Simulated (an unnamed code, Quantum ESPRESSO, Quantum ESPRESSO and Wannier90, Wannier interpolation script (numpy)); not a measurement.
# 1 ML Cr on Ir(111), fcc site, 1 substrate layers: anomalous Hall and Nernst conductivities from Wannier functions

Wanted: a Wannier model of 1 ML Cr on Ir(111), fcc site, 1 substrate layers with spin–orbit coupling, checked against the run, and its Hall response.

Method: PBE, plane waves, spinors with spin–orbit coupling; Wannier interpolation, in Quantum ESPRESSO and Wannier90.

### Step 1. Starting point

The cell holds 2 atoms: 1 Ir and 1 Cr. Its edges and angles: a = 2.709 Å, b = 2.709 Å, c = 16.120 Å, α = 90.0°, β = 90.0°, γ = 120.0°. pseudomorphic film on a typed substrate lattice, hard-sphere layer spacings, unrelaxed, 14 A of vacuum. Vacuum lies along c.

 

### Step 2. SCF on spinors

Without spin–orbit coupling the anomalous Hall conductivity of a collinear magnet vanishes, so the run uses two-component states. It also sets the energy scale for the windows of the Wannier step. With the coupling on, the direction of the moments lowers the symmetry and decides which components may be finite.

Starting order: parallel moments, majority spin along (0.00, 0.00, 1.00).

scf.in reads:

```
&control
  calculation = 'scf', prefix = 'w', outdir = './tmp', pseudo_dir = './pseudo'
/
&system
  ibrav = 0, nat = 2, ntyp = 2
  ecutwfc = 80
  occupations = 'smearing', smearing = 'fd', degauss = 0.003675
  nbnd = 55
  noncolin = .true., lspinorb = .true.
  starting_magnetization(2) = 0.268, angle1(2) = 0.0000, angle2(2) = 0.0000
/
&electrons
  conv_thr = 1e-09, mixing_beta = 0.4, mixing_mode = 'plain', electron_maxstep = 100
/
CELL_PARAMETERS angstrom
 2.70906800 0.00000000 0.00000000
 -1.35453400 2.34612100 0.00000000
 0.00000000 0.00000000 16.12000500
ATOMIC_SPECIES
 Ir 1.0 Ir.upf
 Cr 1.0 Cr.upf
ATOMIC_POSITIONS crystal
 Ir 0.00000000 0.00000000 0.43424300
 Cr 0.66666700 0.33333300 0.56575700
K_POINTS automatic
 9 9 1 0 0 0
```

Started as:

```
> OMP_NUM_THREADS=1 mpirun -n 2 pw.x -nk 2 -in scf.in > scf.out
```

Log:

```text
[excerpt: banner, timings and solver notes left out]
Program PWSCF v.7.5 starts
     bravais-lattice index     =            0
     lattice parameter (alat)  =       5.1194  a.u.
     unit-cell volume          =     691.4043 (a.u.)^3
     number of atoms/cell      =            2
     number of atomic types    =            2
     number of electrons       =        31.00
     number of Kohn-Sham states=           55
     kinetic-energy cutoff     =      80.0000  Ry
     charge density cutoff     =     320.0000  Ry
     scf convergence threshold =      1.0E-09
     mixing beta               =       0.4000
     number of iterations used =            8  plain     mixing
     Exchange-correlation= PBE
                           (   1   4   3   4   0   0   0)
     Noncollinear calculation with spin-orbit
     celldm(1)=   5.119397  celldm(2)=   0.000000  celldm(3)=   0.000000
     celldm(4)=   0.000000  celldm(5)=   0.000000  celldm(6)=   0.000000
     crystal axes: (cart. coord. in units of alat)
               a(1) = (   1.000000   0.000000   0.000000 )
               a(2) = (  -0.500000   0.866025   0.000000 )
               a(3) = (   0.000000   0.000000   5.950388 )
     reciprocal axes: (cart. coord. in units 2 pi/alat)
               b(1) = (  1.000000  0.577350 -0.000000 )
[... cut ...]
     estimated scf accuracy    <          3.8E-09 Ry
     total magnetization       =    -0.00     0.00     2.59 Bohr mag/cell
     absolute magnetization    =     3.09 Bohr mag/cell
     iteration # 63     ecut=    80.00 Ry     beta= 0.40
     total energy              =    -408.55976482 Ry
     estimated scf accuracy    <       0.00000005 Ry
     total magnetization       =    -0.00     0.00     2.58 Bohr mag/cell
     absolute magnetization    =     3.09 Bohr mag/cell
     iteration # 64     ecut=    80.00 Ry     beta= 0.40
     total energy              =    -408.55976403 Ry
     estimated scf accuracy    <       0.00000005 Ry
     total magnetization       =     0.00     0.00     2.58 Bohr mag/cell
     absolute magnetization    =     3.09 Bohr mag/cell
     iteration # 65     ecut=    80.00 Ry     beta= 0.40
     total energy              =    -408.55976496 Ry
     estimated scf accuracy    <          5.7E-09 Ry
     total magnetization       =    -0.00    -0.00     2.59 Bohr mag/cell
     absolute magnetization    =     3.09 Bohr mag/cell
     iteration # 66     ecut=    80.00 Ry     beta= 0.40
     total energy              =    -408.55976837 Ry
     estimated scf accuracy    <          5.5E-09 Ry
     total magnetization       =     0.00    -0.00     2.59 Bohr mag/cell
     absolute magnetization    =     3.09 Bohr mag/cell
     iteration # 67     ecut=    80.00 Ry     beta= 0.40
     iteration # 67     ecut=    80.00 Ry     beta= 0.40
```

Elapsed: 17 min, on 2 MPI ranks of Arm Neoverse V2, shared host.

The run was cut off at its time limit.

### Step 3. Summary of results

```yaml
hall_conductivities: none obtained
```

**Reading.** The self-consistent run was stopped at its time limit, so no Wannier model was built.

[Logs and program files are shortened in this print: banners, set-up blocks, solver, clock and traceback lines can be left out without a mark of their own.]

[Logs are printed without paths, hosts, clocks, repeated set-up lines and the standing remarks that a program may print on its own settings, such as how far it seeks lower states.]

[Hosts, paths, dates, database ids (printed as entryN), source tags and the programs' standing remarks are cut or masked in the printed files.]

[Where a cell is said to come from a database of computed structures, the database is the Materials Project.]

[Lattice constants of own cells that a recipe calls measured were typed without a cited source.]
